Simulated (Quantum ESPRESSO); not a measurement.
# Fe3Si: energy against a fixed spin moment

How stiff is the total moment of Fe3Si, and does E(M) have further minima?

Main program and level: Quantum ESPRESSO 7.5; PBE; plane waves with GBRV 1.5 PBE potentials, no spin-orbit coupling.

## Step 1: The starting structure

Symmetry: Fm-3m, No. 225, cubic system. The conventional cell has a = 5.653 Å, b = 5.653 Å, c = 5.653 Å, α = 90.00°, β = 90.00°, γ = 90.00°. Nearest to Fe lie 4 Fe at 2.45 Å and 4 Si at 2.45 Å. Nearest to Fe lie 8 Fe at 2.45 Å and 6 Si at 2.83 Å. Nearest to Si lie 14 Fe at 2.45 to 2.83 Å. Farther neighbours are not listed.

Coordinates:

```cif
data_structure
_symmetry_space_group_name_H-M 'Fm-3m'
_symmetry_Int_Tables_number 225
_cell_length_a 5.6530
_cell_length_b 5.6530
_cell_length_c 5.6530
_cell_angle_alpha 90.000
_cell_angle_beta 90.000
_cell_angle_gamma 90.000
_cell_volume 180.65
loop_
_atom_site_label
_atom_site_type_symbol
_atom_site_symmetry_multiplicity
_atom_site_Wyckoff_symbol
_atom_site_fract_x
_atom_site_fract_y
_atom_site_fract_z
_atom_site_occupancy
Fe1 Fe 8 c 0.25000 0.75000 0.75000 1
Fe2 Fe 4 b 0.50000 0.00000 0.00000 1
Si1 Si 4 a 0.00000 0.00000 0.00000 1
```

The lattice constants were typed from memory of published values and not checked against a source.

## Step 2: The free run

pw.in

```
&CONTROL
  calculation = 'scf'
  prefix = 'pwscf'
  outdir = './tmp'
  pseudo_dir = './pseudo'
  disk_io = 'nowf'
/
&SYSTEM
  ibrav = 0
  celldm(1) = 8
  nat = 4
  ntyp = 2
  ecutwfc = 40
  ecutrho = 280
  nbnd = 39
  occupations = 'smearing'
  smearing = 'fd'
  degauss = 0.00367493
  nspin = 2
  starting_magnetization(1) = 0.175
  starting_magnetization(2) = 0
/
&ELECTRONS
  conv_thr = 8d-09
  electron_maxstep = 150
  mixing_beta = 0.3
/
ATOMIC_SPECIES
Fe     55.8450 fe_pbe_v1.5.uspp.F.UPF
Si     28.0850 si_pbe_v1.uspp.F.UPF
CELL_PARAMETERS alat
   0.0000000000000    0.6676638614068    0.6676638614068
   0.6676638614068    0.0000000000000    0.6676638614068
   0.6676638614068    0.6676638614068    0.0000000000000
ATOMIC_POSITIONS crystal
Fe      0.2500000000    0.2500000000    0.2500000000
Fe      0.7500000000    0.7500000000    0.7500000000
Fe      0.5000000000    0.5000000000    0.5000000000
Si      0.0000000000    0.0000000000    0.0000000000
K_POINTS automatic
10 10 10 0 0 0
```

The run is started by

```
$ OMP_NUM_THREADS=1 mpirun -n 4 pw.x -nk 4 -in pw.in > pw.out
```

What it wrote:

```text
Program PWSCF v.7.5 starts

     Message from routine setup:
     using ibrav=0 with symmetry is DISCOURAGED, use correct ibrav instead

     K-points division:     npool     =       4
     Subspace diagonalization in iterative solution of the eigenvalue problem:

     G-vector sticks info
     --------------------
     sticks:   dense  smooth     PW     G-vecs:    dense   smooth      PW
     Sum        1099     637    199                24045    10417    1837

     Using Slab Decomposition

     bravais-lattice index     =            0
     lattice parameter (alat)  =       8.0000  a.u.
     unit-cell volume          =     304.7709 (a.u.)^3
     number of atoms/cell      =            4
     number of atomic types    =            2
     number of electrons       =        52.00
     number of Kohn-Sham states=           39
     kinetic-energy cutoff     =      40.0000  Ry
     charge density cutoff     =     280.0000  Ry
     scf convergence threshold =      8.0E-09
     mixing beta               =       0.3000
     number of iterations used =            8  plain     mixing
     Exchange-correlation= SLA  PW   PBE  PBE
                           (   1   4   3   4   0   0   0)

     celldm(1)=   8.000000  celldm(2)=   0.000000  celldm(3)=   0.000000
     celldm(4)=   0.000000  celldm(5)=   0.000000  celldm(6)=   0.000000

     crystal axes: (cart. coord. in units of alat)
               a(1) = (   0.000000   0.667664   0.667664 )
               a(2) = (   0.667664   0.000000   0.667664 )
               a(3) = (   0.667664   0.667664   0.000000 )

     reciprocal axes: (cart. coord. in units 2 pi/alat)
               b(1) = ( -0.748880  0.748880  0.748880 )
               b(2) = (  0.748880 -0.748880  0.748880 )
               b(3) = (  0.748880  0.748880 -0.748880 )

     PseudoPot. # 1 for Fe read from file:
     fe_pbe_v1.5.uspp.F.UPF
     Pseudo is Ultrasoft + core correction, Zval = 16.0
     Generated by new atomic code, or converted to UPF format
     Using radial grid of  861 points,  6 beta functions with:
                l(1) =   0
                l(2) =   0
                l(3) =   1
                l(4) =   1
                l(5) =   2
                l(6) =   2
     Q(r) pseudized with  8 coefficients,  rinner =    1.000   1.000   1.000
                                                       1.000   1.000

     PseudoPot. # 2 for Si read from file:
     si_pbe_v1.uspp.F.UPF
     Pseudo is Ultrasoft + core correction, Zval =  4.0
     Generated by new atomic code, or converted to UPF format
     Using radial grid of  899 points,  6 beta functions with:
                l(1) =   0
                l(2) =   0
                l(3) =   1
                l(4) =   1
                l(5) =   2
                l(6) =   2
     Q(r) pseudized with  8 coefficients,  rinner =    0.900   0.900   0.900
                                                       0.900   0.900

     atomic species   valence    mass     pseudopotential
     Fe               16.00    55.84500     Fe( 1.00)
     Si                4.00    28.08500     Si( 1.00)

     Starting magnetic structure
     atomic species   magnetization
     Fe              0.175
     Si              0.000

     48 Sym. Ops., with inversion, found

   Cartesian axes

     site n.     atom                  positions (alat units)
         1        Fe     tau(   1) = (   0.3338319   0.3338319   0.3338319  )
         2        Fe     tau(   2) = (   1.0014958   1.0014958   1.0014958  )
         3        Fe     tau(   3) = (   0.6676639   0.6676639   0.6676639  )
         4        Si     tau(   4) = (   0.0000000   0.0000000   0.0000000  )

     number of k points=    47  Fermi-Dirac smearing, width (Ry)=  0.0037
                       cart. coord. in units 2pi/alat
        k(    1) = (   0.0000000   0.0000000   0.0000000), wk =   0.0010000
        k(    2) = (   0.0748880   0.0748880  -0.0748880), wk =   0.0080000
        k(    3) = (   0.1497760   0.1497760  -0.1497760), wk =   0.0080000
        k(    4) = (   0.2246639   0.2246639  -0.2246639), wk =   0.0080000
        k(    5) = (   0.2995519   0.2995519  -0.2995519), wk =   0.0080000
        [... 42 further k-points ...]

     Dense  grid:    24045 G-vectors     FFT dimensions: (  45,  45,  45)

     Smooth grid:    10417 G-vectors     FFT dimensions: (  32,  32,  32)

     Check: negative core charge=   -0.000049
     Generating pointlists ...
     new r_m :   0.2385 (alat units)  1.9081 (a.u.) for type    1
     new r_m :   0.2385 (alat units)  1.9081 (a.u.) for type    2

     Initial potential from superposition of free atoms

     starting charge      48.9993, renormalised to      52.0000
     Starting wfcs are   43 randomized atomic wfcs

     Self-consistent Calculation

     iteration #  1     ecut=    40.00 Ry     beta= 0.30
     Davidson diagonalization with overlap
     ethr =  1.00E-02,  avg # of iterations =  4.6

     total energy              =    -758.70020863 Ry
     estimated scf accuracy    <       7.74210673 Ry

     total magnetization       =     5.20 Bohr mag/cell
     absolute magnetization    =     5.33 Bohr mag/cell

     iteration #  2     ecut=    40.00 Ry     beta= 0.30
     Davidson diagonalization with overlap
     ethr =  1.00E-02,  avg # of iterations =  2.1

     total energy              =    -760.47038686 Ry
     estimated scf accuracy    <       1.65365989 Ry

     total magnetization       =     5.69 Bohr mag/cell
     absolute magnetization    =     6.19 Bohr mag/cell

     iteration #  3     ecut=    40.00 Ry     beta= 0.30
     Davidson diagonalization with overlap
     ethr =  3.18E-03,  avg # of iterations =  1.1

     total energy              =    -760.65249679 Ry
     estimated scf accuracy    <       0.75654695 Ry

     total magnetization       =     6.09 Bohr mag/cell
     absolute magnetization    =     6.40 Bohr mag/cell

     [... further iterations left out ...]

     iteration # 12     ecut=    40.00 Ry     beta= 0.30
     Davidson diagonalization with overlap
     ethr =  1.90E-08,  avg # of iterations =  2.3

     total energy              =    -760.72606837 Ry
     estimated scf accuracy    <       0.00000530 Ry

     total magnetization       =     5.26 Bohr mag/cell
     absolute magnetization    =     5.76 Bohr mag/cell

     iteration # 13     ecut=    40.00 Ry     beta= 0.30
     Davidson diagonalization with overlap
     ethr =  1.02E-08,  avg # of iterations =  2.1

     total energy              =    -760.72607730 Ry
     estimated scf accuracy    <       0.00000007 Ry

     total magnetization       =     5.24 Bohr mag/cell
     absolute magnetization    =     5.74 Bohr mag/cell

     iteration # 14     ecut=    40.00 Ry     beta= 0.30
     Davidson diagonalization with overlap
     ethr =  1.33E-10,  avg # of iterations =  4.0

     total energy              =    -760.72607755 Ry
     estimated scf accuracy    <       0.00000001 Ry

     total magnetization       =     5.24 Bohr mag/cell
     absolute magnetization    =     5.74 Bohr mag/cell

     iteration # 15     ecut=    40.00 Ry     beta= 0.30
     Davidson diagonalization with overlap
     ethr =  1.92E-11,  avg # of iterations =  2.0

     Magnetic moment per site  (integrated on atomic sphere of radius R)
     atom   1 (R=0.239)  charge= 14.4769  magn=  1.4158
     atom   2 (R=0.239)  charge= 14.4769  magn=  1.4158
     atom   3 (R=0.239)  charge= 14.3719  magn=  2.6091
     atom   4 (R=0.239)  charge=  2.0479  magn= -0.0730

     End of self-consistent calculation

     [... lines left out ...]
     the Fermi energy is    17.4217 ev

!    total energy              =    -760.72607762 Ry
     estimated scf accuracy    <          3.8E-09 Ry
     smearing contrib. (-TS)   =      -0.00153189 Ry
     internal energy E=F+TS    =    -760.72454573 Ry

     The total energy is F=E-TS. E is the sum of the following terms:
     one-electron contribution =    -402.62611847 Ry
     hartree contribution      =     231.95171828 Ry
     xc contribution           =     -92.19118710 Ry
     ewald contribution        =    -497.85895844 Ry

     total magnetization       =     5.24 Bohr mag/cell
     absolute magnetization    =     5.74 Bohr mag/cell

     convergence has been achieved in  15 iterations

=------------------------------------------------------------------------------=
   JOB DONE.
=------------------------------------------------------------------------------=
```

It took 45 s on 4 MPI ranks of Arm Neoverse N1, shared host; peak memory 0.4 GiB.

Spin moment in the atom's sphere by atom:

```csv
atom,spin moment in the atom's sphere (μB)
Fe1,1.42
Fe2,1.42
Fe3,2.61
Si4,-0.07
```

Read from the output:

```yaml
smearing_term_ts: 0.02084 eV
magnetization: 5.242 μB
absolute_magnetization: 5.742 μB
final_state: ferromagnetic
```

## Step 3: Moment fixed at 0 μB

The two spin channels are filled to separate Fermi energies, so that the total moment meets the target. Half of the up one less the down one is the slope dE/dM.

Edit pw.in of step 2 so:

```diff
@@ -19,4 +19,5 @@
   nspin = 2
-  starting_magnetization(1) = 0.175
+  starting_magnetization(1) = 0.0088
   starting_magnetization(2) = 0
+  tot_magnetization = 0
 /
```

What it wrote:

```text
     [... lines left out ...]
Program PWSCF v.7.5 starts
     [... lines left out ...]
     number of atoms/cell      =            4
     [... lines left out ...]
     number of electrons       =        52.00 (up:  26.00, down:  26.00)
     number of Kohn-Sham states=           39
     kinetic-energy cutoff     =      40.0000  Ry
     charge density cutoff     =     280.0000  Ry
     scf convergence threshold =      8.0E-09
     [... lines left out ...]
     48 Sym. Ops., with inversion, found
     [... lines left out ...]
     number of k points=    47  Fermi-Dirac smearing, width (Ry)=  0.0037
     [... lines left out ...]
     iteration # 22     ecut=    40.00 Ry     beta= 0.30
     [... lines left out ...]
     Magnetic moment per site  (integrated on atomic sphere of radius R)
     atom   1 (R=0.239)  charge= 14.4583  magn=  0.0001
     atom   2 (R=0.239)  charge= 14.4583  magn=  0.0001
     atom   3 (R=0.239)  charge= 14.4251  magn= -0.0001
     atom   4 (R=0.239)  charge=  2.0353  magn= -0.0000
     [... lines left out ...]
     the spin up/dw Fermi energies are    17.4758   17.4759 ev
!    total energy              =    -760.64111958 Ry
     estimated scf accuracy    <          3.4E-09 Ry
     smearing contrib. (-TS)   =      -0.00834470 Ry
     [... lines left out ...]
     total magnetization       =     0.00 Bohr mag/cell
     absolute magnetization    =     0.00 Bohr mag/cell
     convergence has been achieved in  22 iterations
```

Run time: 58 s. Hardware: 4 MPI ranks; peak memory 0.4 GiB.

This step gave:

```
magnetization                                 : 0 μB
absolute magnetization                        : 0 μB
half the difference of the two Fermi energies : 0 meV
largest moment                                : 0 μB
```

## Step 4: Moment fixed at 0.786 μB

Edit pw.in of step 3 so:

```diff
@@ -19,5 +19,5 @@
   nspin = 2
-  starting_magnetization(1) = 0.0088
+  starting_magnetization(1) = 0.0164
   starting_magnetization(2) = 0
-  tot_magnetization = 0
+  tot_magnetization = 0.786
 /
```

What it wrote:

```text
     [... lines left out ...]
Program PWSCF v.7.5 starts
     [... lines left out ...]
     number of atoms/cell      =            4
     [... lines left out ...]
     number of electrons       =        52.00 (up:  26.39, down:  25.61)
     number of Kohn-Sham states=           39
     kinetic-energy cutoff     =      40.0000  Ry
     charge density cutoff     =     280.0000  Ry
     scf convergence threshold =      8.0E-09
     [... lines left out ...]
     48 Sym. Ops., with inversion, found
     [... lines left out ...]
     number of k points=    47  Fermi-Dirac smearing, width (Ry)=  0.0037
     [... lines left out ...]
     iteration # 24     ecut=    40.00 Ry     beta= 0.30
     [... lines left out ...]
     Magnetic moment per site  (integrated on atomic sphere of radius R)
     atom   1 (R=0.239)  charge= 14.4600  magn=  0.4088
     atom   2 (R=0.239)  charge= 14.4600  magn=  0.4088
     atom   3 (R=0.239)  charge= 14.4201  magn=  0.0710
     atom   4 (R=0.239)  charge=  2.0367  magn= -0.0357
     [... lines left out ...]
     the spin up/dw Fermi energies are    17.3534   17.4900 ev
!    total energy              =    -760.64383814 Ry
     estimated scf accuracy    <          6.6E-09 Ry
     smearing contrib. (-TS)   =      -0.00734035 Ry
     [... lines left out ...]
     total magnetization       =     0.79 Bohr mag/cell
     absolute magnetization    =     1.06 Bohr mag/cell
     convergence has been achieved in  24 iterations
```

The job ended after 66 s (4 MPI ranks; peak memory 0.4 GiB; 4.4 min of CPU time).

Spin moment in the atom's sphere by atom:

| atom | spin moment in the atom's sphere (μB) |
| --- | --- |
| Fe1 | 0.409 |
| Fe2 | 0.409 |
| Fe3 | 0.071 |
| Si4 | -0.036 |

Numbers from this step:

* magnetization: 0.786 μB
* absolute magnetization: 1.055 μB
* half the difference of the two Fermi energies: -68.3 meV

## Step 5: Moment fixed at 1.573 μB

Edit pw.in of step 4 so:

```diff
@@ -19,5 +19,5 @@
   nspin = 2
-  starting_magnetization(1) = 0.0164
+  starting_magnetization(1) = 0.0328
   starting_magnetization(2) = 0
-  tot_magnetization = 0.786
+  tot_magnetization = 1.573
 /
```

What it wrote:

```text
     [... lines left out ...]
Program PWSCF v.7.5 starts
     [... lines left out ...]
     number of atoms/cell      =            4
     [... lines left out ...]
     number of electrons       =        52.00 (up:  26.79, down:  25.21)
     number of Kohn-Sham states=           39
     kinetic-energy cutoff     =      40.0000  Ry
     charge density cutoff     =     280.0000  Ry
     scf convergence threshold =      8.0E-09
     [... lines left out ...]
     48 Sym. Ops., with inversion, found
     [... lines left out ...]
     number of k points=    47  Fermi-Dirac smearing, width (Ry)=  0.0037
     [... lines left out ...]
     iteration # 21     ecut=    40.00 Ry     beta= 0.30
     [... lines left out ...]
     Magnetic moment per site  (integrated on atomic sphere of radius R)
     atom   1 (R=0.239)  charge= 14.4777  magn= -0.3265
     atom   2 (R=0.239)  charge= 14.4777  magn= -0.3265
     atom   3 (R=0.239)  charge= 14.3699  magn=  2.1569
     atom   4 (R=0.239)  charge=  2.0496  magn=  0.0337
     [... lines left out ...]
     the spin up/dw Fermi energies are    17.4485   17.7370 ev
!    total energy              =    -760.67313976 Ry
     estimated scf accuracy    <          4.2E-09 Ry
     smearing contrib. (-TS)   =      -0.00584959 Ry
     [... lines left out ...]
     total magnetization       =     1.57 Bohr mag/cell
     absolute magnetization    =     2.96 Bohr mag/cell
     convergence has been achieved in  21 iterations
```

It took 60 s on 4 MPI ranks; peak memory 0.4 GiB; 4 min of CPU time.

Read from the output:

| Quantity | Value |
| --- | --- |
| magnetization | 1.573 μB |
| absolute magnetization | 2.962 μB |
| half the difference of the two Fermi energies | -144.2 meV |
| largest moment | 2.157 μB |

## Step 6: The curve

The runs not shown differ in the target, the start and the number of states alone. The point at 5.24 μB is the free run, entered with slope zero.

Energy over the lowest against total spin moment:

```csv
total spin moment (μB a cell),energy over the lowest (meV a cell)
0.00,1156
0.79,1119
1.57,720
2.36,566
3.15,331
3.93,112
4.72,29.6
5.24,0
5.50,7.53
6.29,80.3
7.08,280
```

dE/dM against total spin moment:

```csv
total spin moment (μB a cell),dE/dM (meV/μB)
0.00,-0.0467
0.79,-68.3
1.57,-144
2.36,-256
3.15,-317
3.93,-156
4.72,-87.6
5.24,0
5.50,50.4
6.29,152
7.08,346
```

The largest site moment by total spin moment:

```
total spin moment (μB a cell)  largest site moment (μB)
                         0.00                    6.3e-5
                         0.79                     0.409
                         1.57                      2.16
                         2.36                      2.18
                         3.15                      2.30
                         3.93                      2.56
                         4.72                      2.57
                         5.24                      2.61
                         5.50                      2.60
                         6.29                      2.59
                         7.08                      2.65
```

## Step 7: Summary of results

| Quantity | Value |
| --- | --- |
| moment of the free run | 5.24 μB a cell |
| energy at zero total moment | 1156 meV a cell over the lowest |

What this shows: At zero total moment the site moments vanish, so the 1156 meV a cell is the energy of forming them. Energies and slopes do not fit one curve, so the points lie on more than one branch of solutions. All runs start parallel; opposed orders may lie lower.

[Logs and program files are shortened in this print: banners, set-up blocks, solver, clock and traceback lines can be left out without a mark of their own.]

[Logs are printed without paths, hosts, clocks, repeated set-up lines and the standing remarks that a program may print on its own settings, such as how far it seeks lower states.]

[Hosts, paths, dates, database ids (printed as entryN), source tags and the programs' standing remarks are cut or masked in the printed files.]

[Where a cell is said to come from a database of computed structures, the database is the Materials Project.]
